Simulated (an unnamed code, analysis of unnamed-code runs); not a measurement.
Records of electronic-structure calculations.

## Vibrations at Be_B in BP (F-43m)

The cell holds 64 atoms: 31 B, 32 P and 1 Be. Its edges and angles: a = 9.073 Å, b = 9.073 Å, c = 9.073 Å, α = 90.0°, β = 90.0°, γ = 90.0°. It derives from BP (space group F-43m). Nearest the centre at fractional (0.500, 0.500, 0.500): Be57 at 0.00 Å, P8 at 2.04 Å, P46 at 2.04 Å, P53 at 2.04 Å, P31 at 2.04 Å, B34 at 3.23 Å, B44 at 3.23 Å, B51 at 3.23 Å. The cell carries charge −1.

```yaml
method: plane-wave PAW DFT, r2SCAN; finite-displacement force constants among the atoms nearest to a defect, the others at rest
program: unnamed code
settings: cutoff 500 eV, 1×1×1 k-mesh, smearing width 0.01 eV, host energy dense -458.344 eV/atom, host miss at planned k 0.108204 eV/atom, planned k 1x1x1 Gamma-centred, sites displaced 5, cell from the host's, relaxed in a run of its own
cost: 1 run, 58 s in all on 4 threads of Arm Neoverse V2, shared host (the runs of this entry)
notes: The cell carries charge −1 in a uniform background. One k-point samples the zone, so gaps and level spacings can miss the band edges. The program’s warnings: near symmetry operation missed by atoms, structure snapped to symmetry and symmetry narrowed to a group. Limits: harmonic modes at zero temperature, the far atoms held, one cell of 64 atoms sampled at the zone centre, and r2SCAN’s own bond lengths, which move frequencies by a few per cent. The run warns that the grid of the exchange–correlation energy is coarse for finite displacements.
atoms_displaced: 5
highest_modes: 762 (3 modes), 457 (2 modes), 451 (3 modes), 439 cm⁻¹
highest_mode_lies_on: Be57, share 0.83
```

The highest mode among the displaced atoms lies at 762 cm⁻¹, with a share of 0.83 on Be57. No mode lies more than 3 % above the host's highest zone-centre mode (807 cm⁻¹, from a linear-response run of the host's unit cell, which may be at another functional or a lower cutoff, so it is good to some per cent); those near or below it would mix with host modes that the held atoms shut out, so they aren't local modes for certain.

[Logs are printed without paths, hosts, clocks, repeated set-up lines and the standing remarks that a program may print on its own settings, such as how far it seeks lower states.]

[Hosts, paths, dates, database ids (printed as entryN), source tags and the programs' standing remarks are cut or masked in the printed files.]
